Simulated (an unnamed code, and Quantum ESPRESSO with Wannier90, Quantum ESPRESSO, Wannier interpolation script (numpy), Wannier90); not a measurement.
## Do two codes agree on the Hall response of 1T BiSCl monolayer?

The same cell of 1T BiSCl monolayer goes through two programs. Which numbers are robust?

Calculated with the unnamed code, and Quantum ESPRESSO with Wannier90; PBE, plane waves, spinors with spin–orbit coupling; Wannier interpolation.

## 1. Starting point

The cell holds 3 atoms: 1 Bi, 1 S and 1 Cl. Its edges and angles: a = 3.451 Å, b = 3.451 Å, c = 15.900 Å, α = 90.0°, β = 90.0°, γ = 120.0°. own sheet built from covalent radii, 13 A of vacuum; start for a relaxation. Vacuum lies along c.

 

## 2. Coarse relaxation

The built sheet is only a guess, so atoms and in-plane cell are relaxed first, cheaply: no spin–orbit coupling and a coarse mesh. The height of the cell is held.

File input.yaml:

```yaml
crystal:
  lattice:
    - [3.45058, 0.0, 0.0]
    - [-1.72529, 2.98829, 0.0]
    - [0.0, 0.0, 15.9]
  atoms:
    - { symbol: Bi, position: [0.0, 0.0, 0.49895308] }
    - { symbol: S, position: [0.33333333, 0.66666667, 0.59178357] }
    - { symbol: Cl, position: [0.66666667, 0.33333333, 0.40926335] }
kpoints:
  mp_grid: { grid: [6, 6, 1] }
scf:
  occupations: { method: fermi_dirac, width: 0.05 }
  max_iter: 100
hamiltonian:
  xc: pbe
relax:
  adjacent_minimum: "off"
  f_tol: 0.05
  max_steps: 40
  cell: { fix: [c, alpha, beta] }
```

Launch:

```console
$ dft run input.yaml --threads 4 --pin off --max-ram 10240MiB --backend cpu --events-out ev --progress --plain --runs-dir out
```

Numbers of over 12 decimals in the logs are rounded to 6 here.

Output:

```text
Engine: dft, x86_64-unknown-linux-gnu
Pseudopotentials: kind: paw
Pseudopotential: Bi, paw, valence charge 15, recommended cutoff 420 eV (normal), Bi.paw
Pseudopotential: S, paw, valence charge 6, recommended cutoff 420 eV (normal), S.paw
Pseudopotential: Cl, paw, valence charge 7, recommended cutoff 420 eV (normal), Cl.paw
Functional definition: PBE
  parameter kappa = 0.804
[...]
F+E_penalty+E_count = -14380.05434260 eV   max|allowed force component| = 2.590e-2 eV/Å   (the final SCF, on the basis selected at the relaxed cell)
  cell:  # Å, volume = 227.9322 Å³
    - [4.068543, 2.286922603190927e-17, 0]
    - [-2.034272, 3.523462, 0]
    - [0, 0, 15.9]
  atoms:
    - { symbol: Bi, position: [4.1503772240212394e-18, 0, 0.507066] }
    - { symbol: S, position: [0.333333, 0.666667, 0.596571] }
    - { symbol: Cl, position: [0.666667, 0.333333, 0.396363] }
[key lines of the parts left out:]
SCF converged after 6 iterations
Free energy (F): -14380.054343 eV
Fermi energy:    -1.545610 eV
P = ⅓ Tr σ = -0.0057 GPa (-0.057 kbar)
```

Elapsed: 7.5 s, on 4 threads of Intel Xeon Platinum 8375C at 2.90GHz (Ice Lake), shared host; peak memory 0.59 GiB.

Step by step:

| step | energy less that of the first step (eV) | largest force component (eV/Å) | pressure (GPa) | volume (Å³) |
| --- | --- | --- | --- | --- |
| 1 | 0.0000 | 7.0373 | 18.74 | 163.95 |
| 2 | -2.2051 | 3.1947 | 10.11 | 171.67 |
| 3 | -3.2751 | 1.0982 | 4.29 | 188.39 |
| 4 | -3.6418 | 0.3791 | 1.67 | 206.10 |
| 5 | -3.7376 | 0.0955 | 0.24 | 222.02 |
| 6 | -3.7395 | 0.0273 | 0.00 | 223.46 |
| 7* | -3.7646 | 0.0280 | 0.19 | 223.46 |
| 8 | -3.7681 | 0.0287 | 0.04 | 226.96 |
| 9 | -3.7682 | 0.0259 | 0.00 | 227.93 |
| 10* | -3.7684 | 0.0259 | -0.01 | 227.93 |

Relaxation steps marked * repeat the geometry before them on a plane-wave basis chosen anew for their cell, so energy and pressure can jump there.

Forces are held to the 6 operations that the run works with; a distortion that breaks them can't arise in this run.

| cell as run | before | after | change |
| --- | --- | --- | --- |
| a (Å) | 3.451 | 4.069 | +17.9 % |
| b (Å) | 3.451 | 4.069 | +17.9 % |

The atoms that moved most (Å, along periodic axes as changes of fractional coordinates times the final cell, across vacuum about the mean position):

| atom | dx | dy | dz | length |
| --- | --- | --- | --- | --- |
| Cl3 | 0.000 | 0.000 | -0.205 | 0.205 |
| Bi1 | 0.000 | 0.000 | 0.129 | 0.129 |
| S2 | 0.000 | 0.000 | 0.076 | 0.076 |

Final coordinates:

```cif
data_structure
_symmetry_space_group_name_H-M 'P 1'
_symmetry_Int_Tables_number 1
_cell_length_a 4.0685
_cell_length_b 4.0685
_cell_length_c 15.9000
_cell_angle_alpha 90.000
_cell_angle_beta 90.000
_cell_angle_gamma 120.000
_cell_volume 227.93
loop_
_atom_site_label
_atom_site_type_symbol
_atom_site_fract_x
_atom_site_fract_y
_atom_site_fract_z
_atom_site_occupancy
Bi1 Bi 0.00000 0.00000 0.50707 1
S2 S 0.33333 0.66667 0.59657 1
Cl3 Cl 0.66667 0.33333 0.39636 1
```

## 3. Relaxation

A finer mesh and a tighter force limit finish the relaxation; a new start also renews the basis for the changed cell.

File input.yaml:

```yaml
crystal:
  lattice:
    - [4.0685430629, 0.0, 0.0]
    - [-2.0342715315, 3.5234616489, 0.0]
    - [0.0, 0.0, 15.9]
  atoms:
    - { symbol: Bi, position: [0.0, 0.0, 0.507065909] }
    - { symbol: S, position: [0.3333333333, 0.6666666667, 0.5965709347] }
    - { symbol: Cl, position: [0.6666666667, 0.3333333333, 0.3963631563] }
kpoints:
  mp_grid: { grid: [7, 7, 1] }
scf:
  occupations: { method: fermi_dirac, width: 0.05 }
  max_iter: 100
hamiltonian:
  xc: pbe
relax:
  adjacent_minimum: "off"
  f_tol: 0.01
  max_steps: 60
  cell: { fix: [c, alpha, beta] }
```

Output:

```text
[...]
Crystal: 3 atoms, lattice volume = 227.932 Å³
Basis set: ecut = 420 eV, 4433 PW (Γ), exchange–correlation on 60×60×216 points (8 copies of the dense FFT grid, shifted against one another)
Bands: 18, of which v1, the nominal top of the filled ones, is band 14 counted from 1 (13 counted from 0)
Symmetry: 6 space group operations
[...]
k-points: 8 of 49 (time reversal used)
[...]
-0.000000       0.000000      -0.000174
  P = ⅓ Tr σ = -0.0024 GPa (-0.024 kbar)
--- Relaxed structure (3 steps of the walk, 2 accepted, 1 SCFs on fresh bases) ---
[...]
cell:  # Å, volume = 227.8780 Å³
    - [4.068060, 2.8864009579824052e-11, 0]
    - [-2.034030, 3.523043, 0]
    - [0, 0, 15.9]
  atoms:
    - { symbol: Bi, position: [0, 0, 0.507150] }
    - { symbol: S, position: [0.333333, 0.666667, 0.596547] }
    - { symbol: Cl, position: [0.666667, 0.333333, 0.396302] }
[key lines of the parts left out:]
SCF converged after 6 iterations
Free energy (F): -14380.055120 eV
Fermi energy:    -1.539223 eV
```

Elapsed: 3 s, on 4 threads; peak memory 0.6 GiB; 10 s of CPU time.

Little changed from the start: no atom moved by 0.005 Å and no cell edge by 0.1 %.

The relaxations use PAW potentials, the runs below norm-conserving ones.

## 4. Self-consistent run, the unnamed code

Without spin–orbit coupling the spin Hall conductivity of a non-magnetic crystal vanishes, so the run uses two-component states. It also sets the energy scale for the windows of the Wannier step. A path through the zone is solved too, as a test for the model.

File input.yaml:

```yaml
crystal:
  lattice:
    - [4.0680601144, 0.0, 0.0]
    - [-2.0340300572, 3.5230434032, 0.0]
    - [0.0, 0.0, 15.9]
  atoms:
    - { symbol: Bi, position: [0.0, 0.0, 0.5071504416] }
    - { symbol: S, position: [0.3333333333, 0.6666666667, 0.5965471072] }
    - { symbol: Cl, position: [0.6666666667, 0.3333333333, 0.3963024512] }
kpoints:
  mp_grid: { grid: [6, 6, 1] }
  band_path:
    path:
      - [0.0, 0.0, 0.0]
      - [0.5, 0.0, 0.0]
      - [0.3333333333, 0.3333333333, 0.0]
      - [0.0, 0.0, 0.0]
    npoints: 15
scf:
  occupations: { method: fermi_dirac, width: 0.05 }
  n_extra_bands: 8
  max_iter: 120
hamiltonian:
  xc: pbe
  pseudopotentials: { kind: nc_fr }
magnetization:
  noncollinear: true
  spin_orbit: true
basis:
  ecutwfc: 720.0
output:
  write_bands: true
  eigenvalues: true
checkpoint:
  write: ck
```

Output:

```text
Warning: basis.ecutwfc = 720 eV is below the records' recommended 897.975746 eV, and the density's cutoff is lower with it unless basis.ecutrho_ratio is high enough to keep the records' density cutoff: compare with a run at a higher cutoff
[...]
k-point 0: bands = [... 24 lower, -3.3482, -3.3482, -2.7877, -2.7877, -1.2180, -1.2180, 0.6533, 0.6533, ... 4 higher]
  k-point 1: bands = [... 24 lower, -3.5177, -3.5078, -2.5186, -2.5092, -0.7356, -0.5372, 0.9891, 1.0684, ... 4 higher]
  k-point 2: bands = [... 24 lower, -3.6308, -3.6188, -2.9076, -2.8282, -0.1800, -0.0711, 1.5110, 1.6523, ... 4 higher]
  k-point 6: bands = [... 24 lower, -3.6329, -3.5674, -2.7269, -2.7208, 0.5819, 0.7695, 1.8378, 2.2841, ... 4 higher]
[key lines of the parts left out:]
SCF converged after 9 iterations
Magnetization: |M| = 0.0000 μB,  M = (+0.0000, +0.0000, +0.0000) μB
Free energy (F): -2969.866479 eV
Fermi energy:    -1.811227 eV
```

Run time: 22 s. Hardware: 4 threads; peak memory 1.6 GiB; 88 s of CPU time.

This step gave:

| Item | Value |
| --- | --- |
| Fermi energy | -1.811 eV |
| gap, the smaller of mesh and path | 1.227 eV |

The run, held to time reversal, converged; its Fermi energy lies at -1.81 eV on this program's zero.

The cutoff lies under the one recommended for these potentials, to save time; total energies need not be converged at it.

## 5. Topological invariants

The run restarts from the converged density, follows the filled states over planes of the zone, and reads parities where the symmetry of the state allows it.

input.yaml, the sections that differ from step 4:

```yaml
kpoints:
  mp_grid: { grid: [6, 6, 1] }
checkpoint:
  read: ck
output:
  topological_invariants: true
# crystal, scf, hamiltonian, magnetization, basis: as in step 4
```

Output:

```text
[...]
Crystal: 3 atoms, lattice volume = 227.878 Å³
Basis set: ecut = 720 eV, 9987 PW (Γ)
Bands: 36, of which v1, the nominal top of the filled ones, is band 28 counted from 1 (27 counted from 0)
Symmetry: 6 space group operations + 6 with time reversal
[...]
k-points: 7 of 36 (time reversal used)
[...]
--- Topological invariants of the lowest 28 bands, as many as the electrons (of this functional, at the state reached) ---
  two sampled axes: the sheet's index is ν = 0
  bands 28 and 29 are separated throughout the plane, as estimated from the states at the SCF's k-points
  smallest direct gap kept (no minimum is searched for): 1.4341 eV, known to 9.3e-4 eV, at k = (0.0417, 0.0417, 0.0000) in reciprocal vectors
  plane       ν
  k3 = 0      0
[key lines of the parts left out:]
Converged-ψ floor refinement (derivative, response, wavefunction or occupation consumer): ⟨swp⟩=6.6  Hψ=2045  notcnv=0
SCF converged after 3 iterations
Magnetization: |M| = 0.0000 μB,  M = (+0.0000, +0.0000, +0.0000) μB
Free energy (F): -2969.866479 eV
Fermi energy:    -1.811257 eV
```

Run time: 16 s. Hardware: 4 threads; peak memory 1.6 GiB.

Planes of the zone:

| normal | place | result |
| --- | --- | --- |
| b3 | centre | ν = 0 |

The Z₂ index is 0: no edge states are protected by time reversal.

## 6. The Wannier set

Hall sums need up to millions of k-points, far too many to solve directly. Wannier functions carry the Hamiltonian from a coarse mesh to any point. States in the frozen window are kept exactly on the mesh, and the wide outer window gives the s and p orbitals states to project on.

Trial orbitals: Bi 6s, Bi 6p, S 3s, S 3p, Cl 3s and Cl 3p (24 spinor functions). The windows are counted from -1.86 eV, midway between the highest filled and the lowest empty state of the run before: outer to 10.0 eV above it, frozen to 3.0 eV.

input.yaml, as its differences from that of step 5:

```diff
@@ -25,3 +25,14 @@
   read: ck
+  post_process_only: true
 output:
-  topological_invariants: true
+  wannier:
+    kmesh: [4, 4, 1]
+    projections:
+      - { species: Bi, l: s, shell: 6 }
+      - { species: Bi, l: p, shell: 6 }
+      - { species: S, l: s, shell: 3 }
+      - { species: S, l: p, shell: 3 }
+      - { species: Cl, l: s, shell: 3 }
+      - { species: Cl, l: p, shell: 3 }
+    seedname: w
+    disentanglement: { window: [-16.85, 8.14], frozen_window: [-16.85, 1.18] }
```

Output:

```text
[...]
Crystal: 3 atoms, lattice volume = 227.878 Å³
Basis set: ecut = 720 eV, 9987 PW (Γ)
Bands: 36, of which v1, the nominal top of the filled ones, is band 28 counted from 1 (27 counted from 0)
Symmetry: 6 space group operations + 6 with time reversal
[...]
k-points: 7 of 36 (time reversal used)
Projection manifold: j_resolved (fully-relativistic pseudo-atomic orbitals)
[...]
--- Band table (eV; the first three rows and the last of 7) ---
  k-point 0: bands = [... 24 lower, -3.3482, -3.3482, -2.7877, -2.7877, -1.2180, -1.2180, 0.6533, 0.6533, ... 4 higher]
  k-point 1: bands = [... 24 lower, -3.5177, -3.5078, -2.5186, -2.5092, -0.7356, -0.5372, 0.9891, 1.0684, ... 4 higher]
  k-point 2: bands = [... 24 lower, -3.6308, -3.6188, -2.9076, -2.8282, -0.1800, -0.0711, 1.5110, 1.6523, ... 4 higher]
  k-point 6: bands = [... 24 lower, -3.6329, -3.5674, -2.7269, -2.7208, 0.5819, 0.7695, 1.8378, 2.2841, ... 4 higher]
[key lines of the parts left out:]
Magnetization: |M| = 0.0000 μB,  M = (+0.0000, +0.0000, +0.0000) μB
Free energy (F): -2969.866479 eV
Fermi energy:    -1.811227 eV
```

Elapsed: 18 s, on 4 threads; peak memory 1.4 GiB; 70 s of CPU time.

The run warns that some states missed the solver's threshold; the test on the path below shows whether that reached the model.

The run wrote the overlaps, projections and energies for the next step.

## 7. Interpolation on dense meshes

Now the model is summed over the zone. Several meshes show the convergence; the finer ones use the symmetry of the state to skip equivalent points.

A script picks the subspace from the projections, lowers the spread by a short descent, and takes spin and orbital operators from the orthonormalised projections. Pairs of states closer than 0.02 eV are damped in the spin and orbital sums (the key broadening serves the optics alone). Meshes are rounded to multiples of the Wannier mesh, and the results are averaged over the point group, which imposes its zeros and equalities. The tops of the windows are set anew from the energies on the Wannier mesh. The cell holds 15.9 Å along the normal, vacuum included. Logs give S/cm of that cell; tables and results give the sheet's conductance, and components with a current or field along the normal have no meaning.

File berry.in:

```
seed = w
model = projections
fermi_energy = -1.86464
temperature = 300
threads = 4
meshes = 48 48 1  100 100 1  148 148 1
reduce_mesh = true
outer_window = -16.85 8.04
frozen_window = -16.85 1.44
subspace_iterations = 15
spread_steps = 150
start = atomic
broadening = 0.1
plane = -0.5 -0.5 -0.0  1 0 0  0 1 0
plane_points = 61
bands_file = bands.tsv
path = 0 0 0  0.5 -0 0  0.33333333 0.33333333 0  0 0 0
check_window = 2.11
```

Launch:

```console
$ python berry.py berry.in
```

Output:

```text
Wannier interpolation of Berry-phase quantities

 bands 52, functions 24, k-points 16 (4 4 1), neighbours 8
 states in the outer window: 38 to 40; frozen: 20 to 22
 subspace: Omega_I = 25.9923 A^2 after 15 iterations; least singular value of the projections 6.33e-01; spread descent 150 steps; share on the trial orbitals 0.9952
 total spread 32.4562 A^2
   n      centre (A)                     spread (A^2)
   1    0.5146    0.3237    7.7980     1.8680
   2    0.0844    0.4860    7.6441     1.7799
   3    0.0441    0.0184    8.6756     1.9020
   4    0.0372    0.0975    8.7119     1.7529
   5   -0.5451    0.2843    7.9216     1.9854
   6   -0.1566    0.0619    8.0577     2.5555
[...]
sums are averaged over 12 operations of the point group (6 with time reversal)

 bands on the path within 2.11 eV of the Fermi level: miss against the run's own, r.m.s. 13.0 meV, largest 48 meV (655 levels)
 model ready after 1 s

 anomalous Hall conductivity at the Fermi level (S/cm)
   mesh            T = 0: yz          zx          xy    |  T: yz          zx          xy       seconds   points summed
   48   48    1          0.0         0.0         0.0  |         0.0         0.0         0.0       0.7      2304
  100  100    1          0.0         0.0         0.0  |         0.0         0.0         0.0       0.3      1040
  148  148    1          0.0         0.0         0.0  |         0.0         0.0         0.0       0.6      2128
 mesh 48 48 1: spin Hall z:xy x:yz y:zx      -3.2      -0.6       1.2; orbital      34.3      42.6      43.9; Nernst   0.000   0.000   0.000
 mesh 100 100 1: spin Hall z:xy x:yz y:zx      -3.3      -0.7       1.1; orbital      34.3      42.6      44.0; Nernst   0.000   0.000   0.000
 mesh 148 148 1: spin Hall z:xy x:yz y:zx      -3.3      -0.7       1.1; orbital      34.3      42.6      44.0; Nernst   0.000   0.000   0.000
 largest part removed by the averaging on the shifted mesh 48 48 1 (noise of model and mesh): ahc 0, shc 0, ohc 2

 at the Fermi level, T = 300 K: states below 18.000, density of states 0.000 /eV a cell
[...]
plasma energies xx yy zz (eV):    0.000    0.000    0.000
[...]
spin Hall conductivity ((hbar/e) S/cm); rows current, columns field
   x         0.8        0.0        0.0
             0.0       -0.8       -0.7
             0.0       -1.1        0.0
   y         0.0       -0.8        0.7
            -0.8        0.0        0.0
             1.1        0.0        0.0
   z         0.0       -3.3        0.0
             3.3        0.0        0.0
             0.0        0.0        0.0
 orbital (atom-centred) Hall conductivity ((hbar/e) S/cm); rows current, columns field
   x        -1.9        0.0        0.0
             0.0        1.9       42.6
             0.0      -44.0        0.0
   y         0.0        1.9      -42.6
             1.9        0.0        0.0
            44.0        0.0        0.0
   z         0.0       34.3        0.0
           -34.3        0.0        0.0
             0.0        0.0        0.0
[...]
curvature map on 61 x 61 points: largest |Omega| x y z (A^2)        1.7        1.8        2.7

 done after 4 s
```

The job ended after 4.8 s (4 threads; peak memory 0.11 GiB; 9.1 s of CPU time).

The model follows the run's bands within 2.11 eV of the Fermi energy to 13 meV r.m.s. and 48 meV at worst, inside the 50 and 400 meV that were set as limits.

On the meshes from coarse to fine the spin Hall component z:xy at 300 K reads -0.013, -0.014 and -0.014 (hbar/e) e²/h. The value is small.

T = 300 K, mesh [148, 148, 1]. The spin Hall conductivity, z:xy by shift of the Fermi energy, zero at the neutral filling:

shift of the Fermi energy (eV), spin Hall conductivity, z:xy ((hbar/e) e²/h) and a bar from the least value:
```
    -1.50      0.118 #####################
    -1.35     -0.011 ##################
    -1.20     -0.529 ###
    -1.05     -0.630 
    -0.95     -0.560 ##
    -0.80     -0.036 #################
    -0.65      0.225 ########################
    -0.50      0.002 ##################
    -0.35     -0.014 ##################
    -0.20     -0.014 ##################
    -0.05     -0.014 ##################
     0.00     -0.014 ##################
     0.05     -0.014 ##################
     0.20     -0.014 ##################
     0.35     -0.014 ##################
     0.50     -0.015 ##################
     0.65     -0.146 ##############
     0.80     -0.182 #############
     0.95     -0.123 ##############
     1.05     -0.074 ################
     1.20      0.029 ###################
     1.35      0.183 #######################
     1.50      0.419 ##############################
```

## 8. Self-consistent run, Quantum ESPRESSO

The second program starts from the same cell.

File scf.in:

```
&control
  calculation = 'scf', prefix = 'w', outdir = './tmp', pseudo_dir = './pseudo'
/
&system
  ibrav = 0, nat = 3, ntyp = 3
  ecutwfc = 56
  occupations = 'smearing', smearing = 'fd', degauss = 0.003675
  nbnd = 37
  noncolin = .true., lspinorb = .true.
/
&electrons
  conv_thr = 1e-09, mixing_beta = 0.4, mixing_mode = 'plain', electron_maxstep = 100
/
CELL_PARAMETERS angstrom
 4.06806011 0.00000000 0.00000000
 -2.03403006 3.52304340 0.00000000
 0.00000000 0.00000000 15.90000000
ATOMIC_SPECIES
 Bi 1.0 Bi.upf
 S 1.0 S.upf
 Cl 1.0 Cl.upf
ATOMIC_POSITIONS crystal
 Bi -0.00000000 0.00000000 0.50715044
 S 0.33333333 0.66666667 0.59654711
 Cl 0.66666667 0.33333333 0.39630245
K_POINTS automatic
 6 6 1 0 0 0
```

Launch:

```console
$ OMP_NUM_THREADS=1 mpirun -n 4 pw.x -nk 4 -in scf.in > scf.out
```

Output:

```text
[excerpt: banner, timings and solver notes left out]
Program PWSCF v.7.5 starts
     bravais-lattice index     =            0
     lattice parameter (alat)  =       7.6875  a.u.
     unit-cell volume          =    1537.7973 (a.u.)^3
     number of atoms/cell      =            3
     number of atomic types    =            3
     number of electrons       =        28.00
     number of Kohn-Sham states=           37
[...]
Called by electrons:
     Called by c_bands:
     Called by *egterg:
     Called by h_psi:
     General routines
     Parallel routines
=------------------------------------------------------------------------------=
   JOB DONE.
=------------------------------------------------------------------------------=
=------------------------------------------------------------------------------=
   JOB DONE.
=------------------------------------------------------------------------------=
[key lines of the parts left out:]
!    total energy              =    -218.78207017 Ry
the Fermi energy is    -1.8091 ev
convergence has been achieved in  12 iterations
```

Read from the output:

```
Fermi energy : -1.809 eV
```

The run, held to time reversal, converged; its Fermi energy lies at -1.81 eV on this program's zero.

[end of part 1 of 2]

[Logs and program files are shortened in this print: banners, set-up blocks, solver, clock and traceback lines can be left out without a mark of their own.]

[Logs are printed without paths, hosts, clocks, repeated set-up lines and the standing remarks that a program may print on its own settings, such as how far it seeks lower states.]

[Hosts, paths, dates, database ids (printed as entryN), source tags and the programs' standing remarks are cut or masked in the printed files.]

[Where a cell is said to come from a database of computed structures, the database is the Materials Project.]

[Lattice constants of own cells that a recipe calls measured were typed without a cited source.]
